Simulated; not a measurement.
# NO on Ta(110): change of the work function, part 4 of 5

How does NO on the longbridge site change the work function of Ta(110) as the layer fills?

unnamed code; plane-wave DFT, LDA, unnamed-code PAW (the session's first sound run).

So far, work function, upper face (eV): step 2 (the clean slab) 4.93; step 3 (18 atoms, coverage 0.25 ML, cell 2x2) 5.99; step 4 (20 atoms, coverage 0.5 ML, cell 2x2) 6.63; step 5 (6 atoms, coverage 1 ML, cell 1x1) 7.31.

## Step 7: The 0.25 ML cell at another level of theory, functional PBE

This step: plane-wave DFT, PBE, unnamed-code PAW (unnamed code).

System of this step: NO/Ta(110). The cell holds 18 atoms: 16 Ta, 1 N and 1 O. Its edges and angles: a = 5.733 Å, b = 5.733 Å, c = 27.679 Å, α = 90.0°, β = 90.0°, γ = 70.5°. Vacuum lies along c.

The geometry is kept and the functional is PBE.

Contents of input.yaml:

```yaml
crystal:
  lattice:
    - [4.6810468914, -3.31, 0.0]
    - [4.6810468914, 3.31, 0.0]
    - [0.0, 0.0, 27.6785811066]
  atoms:
    - { symbol: Ta, position: [0.0, 0.0, 0.3251611766] }
    - { symbol: Ta, position: [0.25, 0.25, 0.4097219942] }
    - { symbol: Ta, position: [0.0, 0.0, 0.4899009424] }
    - { symbol: Ta, position: [0.2428868661, 0.2428868661, 0.5706399108] }
    - { symbol: Ta, position: [0.0, 0.5, 0.3251611766] }
    - { symbol: Ta, position: [0.25, 0.75, 0.4097219942] }
    - { symbol: Ta, position: [0.0, 0.5, 0.4920001365] }
    - { symbol: Ta, position: [0.2588416509, 0.7411583491, 0.5696778127] }
    - { symbol: Ta, position: [0.5, 0.0, 0.3251611766] }
    - { symbol: Ta, position: [0.75, 0.25, 0.4097219942] }
    - { symbol: Ta, position: [0.5, 0.0, 0.4920001365] }
    - { symbol: Ta, position: [0.7411583491, 0.2588416509, 0.5696778127] }
    - { symbol: Ta, position: [0.5, 0.5, 0.3251611766] }
    - { symbol: Ta, position: [0.75, 0.75, 0.4097219942] }
    - { symbol: Ta, position: [0.5, 0.5, 0.4899959056] }
    - { symbol: Ta, position: [0.7571131339, 0.7571131339, 0.5706399108] }
    - { symbol: "N", position: [0.0, 0.0, 0.6118509314] }
    - { symbol: O, position: [0.0, 0.0, 0.6571202235] }
kpoints:
  mp_grid: { grid: [6, 6, 1] }
hamiltonian:
  xc: pbe
scf:
  occupations: { method: fermi_dirac, width: 0.1 }
  convergence: { dr2_threshold: 1.0e-08 }
efield:
  axis: 3
  dipole_correction: true
  ramp_position: 0.97
  ramp_width: 0.06
output:
  write_potential: true
  write_density: true
  volumetric_format: npy
```

On the command line:

```sh
dft run input.yaml --threads 4 --pin off --max-ram 6144MiB --backend cpu --events-out ev --progress --plain --runs-dir out
```

Numbers of over 12 decimals in the logs are rounded to 6 here.

Log:

```text
[...]
Crystal: 18 atoms, lattice volume = 857.719 Å³
Basis set: ecut = 420 eV, 16785 PW (Γ)
Bands: 132, of which v1, the nominal top of the filled ones, is band 110 counted from 1 (109 counted from 0)
Symmetry: 4 space group operations
[...]
k-points: 13 of 36
[...]
SCF iter   1: F=—  HF=-159858.084096 eV  |F-HF|=—  |Δ(HF+E_count)|=         —  Δρ=5.83e-3  dr2=4.71e0  ethr=1.77e-3  p=-0.074 e·Å  D=-1.55e-2 V/Å  ΔV_dip=0.43 eV  dr2_dipole=6.57e-1  V_vac-E_F(+/−)=5.45/5.02 eV  ⟨swp⟩=10.2  Hψ=8919  notcnv=0
[...]
SCF iter   9: F=-159857.939859 eV  HF=-159857.939859 eV  |F-HF|=2.62e-10  |Δ(HF+E_count)|=   4.81e-8  Δρ=7.09e-7  dr2=9.03e-9  ethr=4.57e-12  p=-0.149 e·Å  D=-3.14e-2 V/Å  ΔV_dip=0.87 eV  dr2_dipole=2.35e-10  V_vac-E_F(+/−)=5.69/4.82 eV  ⟨swp⟩=9.8  Hψ=6770  notcnv=0
SCF 1 converged in 9 iterations: F = -159857.939859 eV  dr2 = 9.03e-9
[...]
SCF converged after 9 iterations
Free energy (F): -159857.939859 eV
[...]
Internal energy: -159857.231961 eV  (E = F + TS)
E sigma→0 (E₀):  -159857.585910 eV
Entropy (-TS):   -0.707898 eV (-39.328 meV/atom)
Fermi energy:    3.142139 eV
Dipole field:    D = -0.031411 V/Å  (p = -0.148890 e·Å, saw-weighted, corrected)
Work function:   Φ+ = 5.6931 eV   Φ− = 4.8237 eV
[...]
--- Band table (eV; the first three rows and the last of 13) ---
  k-point 0: bands = [... 106 lower, 3.3555, 3.5269, 3.5430, 3.5884, 3.6642, 3.8704, 4.0708, 4.3917, ... 18 higher]
  k-point 1: bands = [... 106 lower, 3.1583, 3.3499, 3.3716, 3.4342, 3.6181, 3.8306, 3.9051, 3.9585, ... 18 higher]
  k-point 2: bands = [... 106 lower, 2.8563, 2.9062, 3.0065, 3.0967, 3.1397, 3.2213, 3.2757, 3.3100, ... 18 higher]
  k-point 12: bands = [... 106 lower, 3.0759, 3.1677, 3.1930, 3.2626, 3.2979, 3.3618, 3.4830, 3.5034, ... 18 higher]
```

Run time: 82 s. Hardware: 4 threads of Intel Xeon Platinum 8259CL at 2.50GHz (Skylake/Cascade Lake), shared host; peak memory 3.3 GiB.

Reading the cycles: dr2 is the Hartree energy of the density residual (eV), the measure of convergence; HF is the Harris–Foulkes estimate of the energy, which meets the free energy F at convergence.

This step gave:

* energy at zero smearing: -159857.5859 eV
* work function, upper face: 5.693 eV
* work function, lower face: 4.824 eV
* dipole along the normal: -0.1489 e·Å
* step between the vacuum levels: 0.8694 eV

The work function comes to 5.69 eV, -0.30 eV from the first level.

## Step 8: The 0.25 ML cell at another level of theory, functional RPBE

This step: plane-wave DFT, RPBE, unnamed-code PAW (unnamed code).

The geometry is kept and the functional is RPBE.

input.yaml, as its differences from that of step 7:

```diff
@@ -27,3 +27,3 @@
 hamiltonian:
-  xc: pbe
+  xc: rpbe
 scf:
```

Log:

```text
[...]
Crystal: 18 atoms, lattice volume = 857.719 Å³
Basis set: ecut = 420 eV, 16785 PW (Γ)
Bands: 132, of which v1, the nominal top of the filled ones, is band 110 counted from 1 (109 counted from 0)
Symmetry: 4 space group operations
[...]
k-points: 13 of 36
[...]
SCF iter   1: F=—  HF=-160062.639874 eV  |F-HF|=—  |Δ(HF+E_count)|=         —  Δρ=6.00e-3  dr2=5.05e0  ethr=1.77e-3  p=-0.074 e·Å  D=-1.55e-2 V/Å  ΔV_dip=0.43 eV  dr2_dipole=6.39e-1  V_vac-E_F(+/−)=5.35/4.92 eV  ⟨swp⟩=10.4  Hψ=8873  notcnv=0
[...]
SCF iter  10: F=-160062.486488 eV  HF=-160062.486488 eV  |F-HF|=1.08e-9  |Δ(HF+E_count)|=   1.16e-8  Δρ=3.37e-7  dr2=3.86e-9  ethr=4.57e-12  p=-0.145 e·Å  D=-3.07e-2 V/Å  ΔV_dip=0.85 eV  dr2_dipole=6.69e-11  V_vac-E_F(+/−)=5.55/4.70 eV  ⟨swp⟩=10.7  Hψ=4586  notcnv=0
SCF 1 converged in 10 iterations: F = -160062.486488 eV  dr2 = 3.86e-9
[...]
SCF converged after 10 iterations
Free energy (F): -160062.486488 eV
[...]
Internal energy: -160061.774943 eV  (E = F + TS)
E sigma→0 (E₀):  -160062.130716 eV
Entropy (-TS):   -0.711545 eV (-39.530 meV/atom)
Fermi energy:    3.260858 eV
Dipole field:    D = -0.030699 V/Å  (p = -0.145516 e·Å, saw-weighted, corrected)
Work function:   Φ+ = 5.5545 eV   Φ− = 4.7048 eV
[...]
--- Band table (eV; the first three rows and the last of 13) ---
  k-point 0: bands = [... 106 lower, 3.4698, 3.6392, 3.6675, 3.6985, 3.7993, 4.0021, 4.2007, 4.4865, ... 18 higher]
  k-point 1: bands = [... 106 lower, 3.2703, 3.4619, 3.4932, 3.5500, 3.7490, 3.9321, 4.0394, 4.0559, ... 18 higher]
  k-point 2: bands = [... 106 lower, 2.9696, 3.0250, 3.1165, 3.2033, 3.2604, 3.3335, 3.3943, 3.4331, ... 18 higher]
  k-point 12: bands = [... 106 lower, 3.2024, 3.2871, 3.3162, 3.3885, 3.4235, 3.4879, 3.6079, 3.6266, ... 18 higher]
```

The job ended after 85 s (4 threads; peak memory 3.3 GiB; 5 min of CPU time).

Numbers from this step:

| Property | Result |
| --- | --- |
| energy at zero smearing | -160062.1307 eV |
| work function, upper face | 5.555 eV |
| work function, lower face | 4.705 eV |
| dipole along the normal | -0.1455 e·Å |
| step between the vacuum levels | 0.8497 eV |

The work function comes to 5.55 eV, -0.44 eV from the first level.

## Step 9: The 0.25 ML cell at another level of theory, functional revpbe

This step: plane-wave DFT, revPBE, unnamed-code PAW (unnamed code).

The geometry is kept and the functional is revPBE.

input.yaml, as its differences from that of step 8:

```diff
@@ -27,3 +27,3 @@
 hamiltonian:
-  xc: rpbe
+  xc: revpbe
 scf:
```

Log:

```text
[...]
Crystal: 18 atoms, lattice volume = 857.719 Å³
Basis set: ecut = 420 eV, 16785 PW (Γ)
Bands: 132, of which v1, the nominal top of the filled ones, is band 110 counted from 1 (109 counted from 0)
Symmetry: 4 space group operations
[...]
k-points: 13 of 36
[...]
k-point 0: bands = [... 106 lower, 3.4536, 3.6235, 3.6485, 3.6843, 3.7772, 3.9812, 4.1802, 4.4752, ... 18 higher]
  k-point 1: bands = [... 106 lower, 3.2547, 3.4472, 3.4749, 3.5333, 3.7280, 3.9190, 4.0180, 4.0439, ... 18 higher]
  k-point 2: bands = [... 106 lower, 2.9535, 3.0076, 3.1013, 3.1890, 3.2424, 3.3174, 3.3771, 3.4140, ... 18 higher]
  k-point 12: bands = [... 106 lower, 3.1829, 3.2691, 3.2971, 3.3689, 3.4040, 3.4683, 3.5887, 3.6078, ... 18 higher]
[key lines of the parts left out:]
SCF converged after 10 iterations
Free energy (F): -160003.606551 eV
Fermi energy:    3.243293 eV
Dipole field:    D = -0.030419 V/Å  (p = -0.144186 e·Å, saw-weighted, corrected)
Work function:   Φ+ = 5.5613 eV   Φ− = 4.7194 eV
```

Wall time 90 s (4 threads); peak memory 3.3 GiB; 5.5 min of CPU time.

The work function comes to 5.56 eV, -0.43 eV from the first level.

## Step 10: The 0.25 ML cell at another level of theory, functional PBEsol

This step: plane-wave DFT, PBEsol, unnamed-code PAW (unnamed code).

The geometry is kept and the functional is PBEsol.

input.yaml, as its differences from that of step 9:

```diff
@@ -27,3 +27,3 @@
 hamiltonian:
-  xc: revpbe
+  xc: pbesol
 scf:
```

Log:

```text
[...]
Crystal: 18 atoms, lattice volume = 857.719 Å³
Basis set: ecut = 420 eV, 16785 PW (Γ)
Bands: 132, of which v1, the nominal top of the filled ones, is band 110 counted from 1 (109 counted from 0)
Symmetry: 4 space group operations
[...]
k-points: 13 of 36
[...]
k-point 0: bands = [... 106 lower, 3.2514, 3.4270, 3.4324, 3.4842, 3.5425, 3.7522, 3.9559, 4.2987, ... 18 higher]
  k-point 1: bands = [... 106 lower, 3.0553, 3.2438, 3.2640, 3.3304, 3.5006, 3.7318, 3.7864, 3.8630, ... 18 higher]
  k-point 2: bands = [... 106 lower, 2.7516, 2.7979, 2.9020, 2.9943, 3.0287, 3.1158, 3.1697, 3.1998, ... 18 higher]
  k-point 12: bands = [... 106 lower, 2.9590, 3.0580, 3.0751, 3.1471, 3.1815, 3.2461, 3.3726, 3.3905, ... 18 higher]
[key lines of the parts left out:]
SCF converged after 10 iterations
Free energy (F): -157833.203019 eV
Fermi energy:    3.033272 eV
Dipole field:    D = -0.030464 V/Å  (p = -0.144400 e·Å, saw-weighted, corrected)
Work function:   Φ+ = 5.7562 eV   Φ− = 4.9130 eV
```

It took 84 s on 4 threads; peak memory 3.3 GiB; 5.2 min of CPU time.

The work function comes to 5.76 eV, -0.24 eV from the first level.

## Step 11: The series together

Times are for 4 threads of Intel Xeon Platinum 8259CL at 2.50GHz (Skylake/Cascade Lake), shared host. The series side by side:

```tsv
no.	functional	work function, upper face (eV)	dipole along the normal (e·Å)	time	memory (GiB)
1	pbe	5.693	-0.1489	82 s	3.3
2	rpbe	5.555	-0.1455	85 s	3.3
3	revpbe	5.561	-0.1442	90 s	3.3
4	pbesol	5.756	-0.1444	84 s	3.3
```

## Step 12: A changed input

This step: plane-wave DFT, LDA, unnamed-code PAW, but for the change named below (unnamed code).

System of this step: NO/Ta(110). The cell holds 6 atoms: 4 Ta, 1 N and 1 O. Its edges and angles: a = 2.867 Å, b = 2.867 Å, c = 27.679 Å, α = 90.0°, β = 90.0°, γ = 70.5°. Vacuum lies along c.

A run with a changed input: it repeats the earlier run at 1 ML with scf.algorithm to density_mixing and hamiltonian.pseudopotentials to kind: paw, source: jth.

Contents of input.yaml:

```yaml
crystal:
  lattice:
    - [2.3405234457, -1.655, 0.0]
    - [2.3405234457, 1.655, 0.0]
    - [0.0, 0.0, 27.6785811066]
  atoms:
    - { symbol: Ta, position: [0.0, 0.0, 0.3251611766] }
    - { symbol: Ta, position: [0.5, 0.5, 0.4097219942] }
    - { symbol: Ta, position: [0.0, 0.0, 0.4910577851] }
    - { symbol: Ta, position: [0.5, 0.5, 0.5689129613] }
    - { symbol: "N", position: [0.0, 0.0, 0.6322065802] }
    - { symbol: O, position: [0.0, 0.0, 0.6748388234] }
kpoints:
  mp_grid: { grid: [11, 11, 1] }
hamiltonian:
  xc: lda
  pseudopotentials: { kind: paw, source: jth }
scf:
  occupations: { method: fermi_dirac, width: 0.1 }
  convergence: { dr2_threshold: 1.0e-08 }
  algorithm: density_mixing
efield:
  axis: 3
  dipole_correction: true
  ramp_position: 0.97
  ramp_width: 0.06
relax:
  f_tol: 0.02
  max_steps: 60
  constraints: [{ sites: [0, 1] }]
output:
  bader: true
  write_potential: true
  write_density: true
  volumetric_format: npy
```

Log:

```text
Warning: <dir> the checks of this Ta dataset prove no rule for summing its radial tables, as where they were carried onto another mesh than they were made on, and Gregory's rule is taken, under which a leading mesh point left out moves its sums only by what lay on the interval it spanned. That does not make them correct, and they differ from Quantum ESPRESSO's on this file; a re-export a fraction of a mesh step off can move them. hamiltonian.pseudopotentials.radial_quadrature: simpson_from_first_knot sums it by `pw.x`'s rule; on a PAW file no value gives `pw.x`'s numbers. What more to know: hamiltonian.pseudopotentials.radial_quadrature, in the input reference
Warning: <dir> the checks of this N dataset prove no rule for summing its radial tables, as where they were carried onto another mesh than they were made on, and Gregory's rule is taken, under which a leading mesh point left out moves its sums only by what lay on the interval it spanned. That does not make them correct, and they differ from Quantum ESPRESSO's on this file; a re-export a fraction of a mesh step off can move them. hamiltonian.pseudopotentials.radial_quadrature: simpson_from_first_knot sums it by `pw.x`'s rule; on a PAW file no value gives `pw.x`'s numbers. What more to know: hamiltonian.pseudopotentials.radial_quadrature, in the input reference
Warning: <dir> the checks of this O dataset prove no rule for summing its radial tables, as where they were carried onto another mesh than they were made on, and Gregory's rule is taken, under which a leading mesh point left out moves its sums only by what lay on the interval it spanned. That does not make them correct, and they differ from Quantum ESPRESSO's on this file; a re-export a fraction of a mesh step off can move them. hamiltonian.pseudopotentials.radial_quadrature: simpson_from_first_knot sums it by `pw.x`'s rule; on a PAW file no value gives `pw.x`'s numbers. What more to know: hamiltonian.pseudopotentials.radial_quadrature, in the input reference
[...]
Crystal: 6 atoms, lattice volume = 214.430 Å³
Basis set: ecut = 1380 eV, 24991 PW (Γ)
Bands: 38, of which v1, the nominal top of the filled ones, is band 32 counted from 1 (31 counted from 0)
Symmetry: 4 space group operations
[...]
k-points: 36 of 121
[...]
SCF iter   1: F=—  HF=-39500.399172 eV  |F-HF|=—  |Δ(HF+E_count)|=         —  Δρ=4.50e-2  dr2=4.86e1  ethr=3.10e-3  p=-0.000 e·Å  D=-1.11e-8 V/Å  ΔV_dip=0.00 eV  dr2_dipole=1.67e0  V_vac-E_F(+/−)=7.69/7.69 eV  ⟨swp⟩=6.1  Hψ=7322  notcnv=0
[...]
SCF iter  11: F=-39497.406475 eV  HF=-39497.406475 eV  |F-HF|=2.63e-9  |Δ(HF+E_count)|=   8.48e-9  Δρ=1.15e-6  dr2=4.08e-9  ethr=1.59e-11  p=-0.072 e·Å  D=-6.06e-2 V/Å  ΔV_dip=1.68 eV  dr2_dipole=8.00e-12  V_vac-E_F(+/−)=6.70/5.03 eV  ⟨swp⟩=11.4  Hψ=10794  notcnv=0
SCF 1 converged in 11 iterations: F = -39497.406475 eV  dr2 = 4.08e-9
[...]
relax step   1: F+E_penalty+E_count = -39497.40647527 eV  Δ(F+E_penalty+E_count) = +0.000e0 eV  max|allowed force component| = 2.961e0 eV/Å  Δτ_max = 0.0000 Å  (11 SCF iters, accepted)
[...]
SCF iter   1: F=—  HF=-39498.221406 eV  |F-HF|=—  |Δ(HF+E_count)|=         —  Δρ=2.62e-2  dr2=6.88e0  ethr=3.10e-3  p=-0.072 e·Å  D=-6.06e-2 V/Å  ΔV_dip=1.68 eV  dr2_dipole=1.74e0  V_vac-E_F(+/−)=6.71/5.03 eV  ⟨swp⟩=6.9  Hψ=5355  notcnv=0
[...]
SCF iter  10: F=-39497.948455 eV  HF=-39497.948455 eV  |F-HF|=1.63e-9  |Δ(HF+E_count)|=   2.89e-9  Δρ=8.81e-7  dr2=2.43e-9  ethr=1.59e-11  p=-0.089 e·Å  D=-7.52e-2 V/Å  ΔV_dip=2.08 eV  dr2_dipole=4.05e-11  V_vac-E_F(+/−)=7.10/5.02 eV  ⟨swp⟩=11.8  Hψ=11173  notcnv=0
SCF 2 converged in 10 iterations: F = -39497.948455 eV  dr2 = 2.43e-9
[...]
relax step   2: F+E_penalty+E_count = -39497.94845528 eV  Δ(F+E_penalty+E_count) = -5.420e-1 eV  max|allowed force component| = 2.329e0 eV/Å  Δτ_max = 0.1951 Å  (10 SCF iters, accepted)
SCF iter   1: F=—  HF=-39498.188239 eV  |F-HF|=—  |Δ(HF+E_count)|=         —  Δρ=2.78e-2  dr2=2.55e0  ethr=3.10e-3  p=-0.089 e·Å  D=-7.52e-2 V/Å  ΔV_dip=2.08 eV  dr2_dipole=1.08e0  V_vac-E_F(+/−)=7.17/5.08 eV  ⟨swp⟩=6.1  Hψ=4722  notcnv=0
[...]
SCF iter   9: F=-39498.046966 eV  HF=-39498.046966 eV  |F-HF|=7.12e-9  |Δ(HF+E_count)|=   2.77e-8  Δρ=1.66e-6  dr2=8.31e-9  ethr=1.59e-11  p=-0.099 e·Å  D=-8.38e-2 V/Å  ΔV_dip=2.32 eV  dr2_dipole=7.34e-10  V_vac-E_F(+/−)=7.33/5.01 eV  ⟨swp⟩=10.2  Hψ=12179  notcnv=0
SCF 3 converged in 9 iterations: F = -39498.046966 eV  dr2 = 8.31e-9
relax step   3: F+E_penalty+E_count = -39498.04696609 eV  Δ(F+E_penalty+E_count) = -9.851e-2 eV  max|allowed force component| = 4.382e-1 eV/Å  Δτ_max = 0.1948 Å  (9 SCF iters, accepted)
[...]
relax step   4: F+E_penalty+E_count = -39498.05093191 eV  Δ(F+E_penalty+E_count) = -3.966e-3 eV  max|allowed force component| = 1.784e-1 eV/Å  Δτ_max = 0.0336 Å  (8 SCF iters, accepted)
SCF iter   1: F=—  HF=-39498.051594 eV  |F-HF|=—  |Δ(HF+E_count)|=         —  Δρ=1.11e-3  dr2=1.42e-3  ethr=4.22e-5  p=-0.102 e·Å  D=-8.58e-2 V/Å  ΔV_dip=2.37 eV  dr2_dipole=1.23e-4  V_vac-E_F(+/−)=7.40/5.02 eV  ⟨swp⟩=2.1  Hψ=2740  notcnv=0
[...]
SCF iter   7: F=-39498.051311 eV  HF=-39498.051311 eV  |F-HF|=2.76e-9  |Δ(HF+E_count)|=   1.03e-8  Δρ=1.61e-6  dr2=5.46e-9  ethr=1.59e-11  p=-0.101 e·Å  D=-8.52e-2 V/Å  ΔV_dip=2.36 eV  dr2_dipole=8.66e-11  V_vac-E_F(+/−)=7.38/5.02 eV  ⟨swp⟩=10.8  Hψ=12480  notcnv=0
SCF 5 converged in 7 iterations: F = -39498.051311 eV  dr2 = 5.46e-9
relax step   5: F+E_penalty+E_count = -39498.05131123 eV  Δ(F+E_penalty+E_count) = -3.793e-4 eV  max|allowed force component| = 3.717e-3 eV/Å  Δτ_max = 0.0080 Å  (7 SCF iters, accepted)
[...]
SCF converged after 7 iterations
Free energy (F): -39498.051311 eV
[...]
Internal energy: -39497.863442 eV  (E = F + TS)
E sigma→0 (E₀):  -39497.957377 eV
Entropy (-TS):   -0.187869 eV (-31.312 meV/atom)
Fermi energy:    2.953156 eV
Dipole field:    D = -0.085202 V/Å  (p = -0.100965 e·Å, saw-weighted, corrected)
Work function:   Φ+ = 7.3794 eV   Φ− = 5.0211 eV
[...]
--- Forces (eV/Å), atoms counted from 1 ---
  atom   1  Ta    -0.00000000     0.00000000     0.89045854
  atom   2  Ta     0.00000000    -0.00000000    -0.89976396
  atom   3  Ta    -0.00000000     0.00000000     0.00109009
  atom   4  Ta    -0.00000000    -0.00000000     0.00371694
  atom   5  N      0.00000000    -0.00000000    -0.00173369
  atom   6  O      0.00000000    -0.00000000    -0.00199022
  max |Σ_I F_I| component: 8.22e-3 eV/Å
--- Band table (eV; the first three rows and the last of 36) ---
  k-point 0: bands = [... 28 lower, 2.5682, 2.6008, 2.8763, 3.3527, 3.5398, 3.8312, 4.0931, 4.3698, ... 2 higher]
  k-point 1: bands = [... 28 lower, 2.5390, 2.5949, 2.6976, 3.2567, 3.5143, 3.6568, 4.2694, 4.3136, ... 2 higher]
  k-point 2: bands = [... 28 lower, 2.3161, 2.4454, 2.7086, 2.9052, 2.9691, 4.1872, 4.2253, 4.8098, ... 2 higher]
  k-point 35: bands = [... 28 lower, 1.7329, 2.5782, 2.7004, 3.4097, 4.7686, 4.8632, 5.5062, 6.3702, ... 2 higher]
--- Relaxed structure (5 steps of the walk, 5 accepted, 0 SCFs on fresh bases) ---
  F+E_penalty+E_count = -39498.05131123 eV   max|allowed force component| = 3.717e-3 eV/Å
  atoms:
    - { symbol: Ta, position: [0.0, 0.0, 0.3251611766] }
    - { symbol: Ta, position: [0.500000, 0.500000, 0.4097219942] }
    - { symbol: Ta, position: [1.7138424267312936e-19, 1.7138424267312695e-19, 0.490536] }
    - { symbol: Ta, position: [0.500000, 0.500000, 0.572882] }
    - { symbol: N, position: [3.75445703487387e-18, 3.75445703487387e-18, 0.620768] }
    - { symbol: O, position: [3.319810060988617e-18, 3.3198100609886107e-18, 0.664725] }
--- Bader charges: 6 sites ---
  site symbol  charge [e]  shift [e]
     0     Ta     -0.0879     0.0000
     1     Ta      0.0697     0.0000
     2     Ta      0.0834     0.0000
     3     Ta      0.7310     0.0082
     4      N     -0.4545     0.0042
     5      O     -0.3418     0.0040
  estimated error of the sums over rays = 4.5e-4 e
```

It took 5.6 min on 4 threads; peak memory 2.5 GiB.

Relaxation path:

```tsv
step	energy less that of the first step (eV)	largest force component (eV/Å)
1	0.0000	2.9608
2	-0.5420	2.3287
3	-0.6405	0.4382
4	-0.6445	0.1784
5	-0.6448	0.0037
```

The run keeps the 4 symmetry operations that it works with, so distortions that break them were not tested.

The atoms that moved most (Å):

```tsv
atom	dx	dy	dz	length
N5	0.000	0.000	-0.317	0.317
O6	0.000	0.000	-0.280	0.280
Ta4	0.000	0.000	0.110	0.110
Ta3	0.000	0.000	-0.014	0.014
```

Final coordinates:

```
Ta N O
1.0
     2.34052   -1.65500    0.00000
     2.34052    1.65500    0.00000
     0.00000    0.00000   27.67858
Ta N O
4 1 1
Direct
  0.00000 0.00000 0.32516
  0.50000 0.50000 0.40972
  0.00000 0.00000 0.49054
  0.50000 0.50000 0.57288
  0.00000 0.00000 0.62077
  0.00000 0.00000 0.66472
```

This step gave:

```yaml
energy_at_zero_smearing: -39497.9574 eV
work_function_upper_face: 7.379 eV
work_function_lower_face: 5.021 eV
dipole_along_the_normal: -0.1010 e·Å
step_between_the_vacuum_levels: 2.358 eV
```

```tsv
quantity	this run	earlier run	difference
work function, upper face (eV)	7.379	7.308	0.071
work function, lower face (eV)	5.021	5.021	5.0e-4
dipole along the normal (e·Å)	-0.1010	-0.09795	-0.0030
```

What moves beyond 0.01 in its unit (for the dipole 0.5 % and 5e-5 e·Å): work function, upper face (+0.0709 eV) and dipole along the normal (-0.00302 e·Å).

[end of part 4 of 5]

[Logs are printed without paths, hosts, clocks, repeated set-up lines and the standing remarks that a program may print on its own settings, such as how far it seeks lower states.]

[Hosts, paths, dates, database ids (printed as entryN), source tags and the programs' standing remarks are cut or masked in the printed files.]

[Maps of the electrostatic potential energy from the unnamed code leave out the sawtooth potential of an applied field or a dipole correction, so their vacuum need not be flat; planar profiles and work functions include it.]
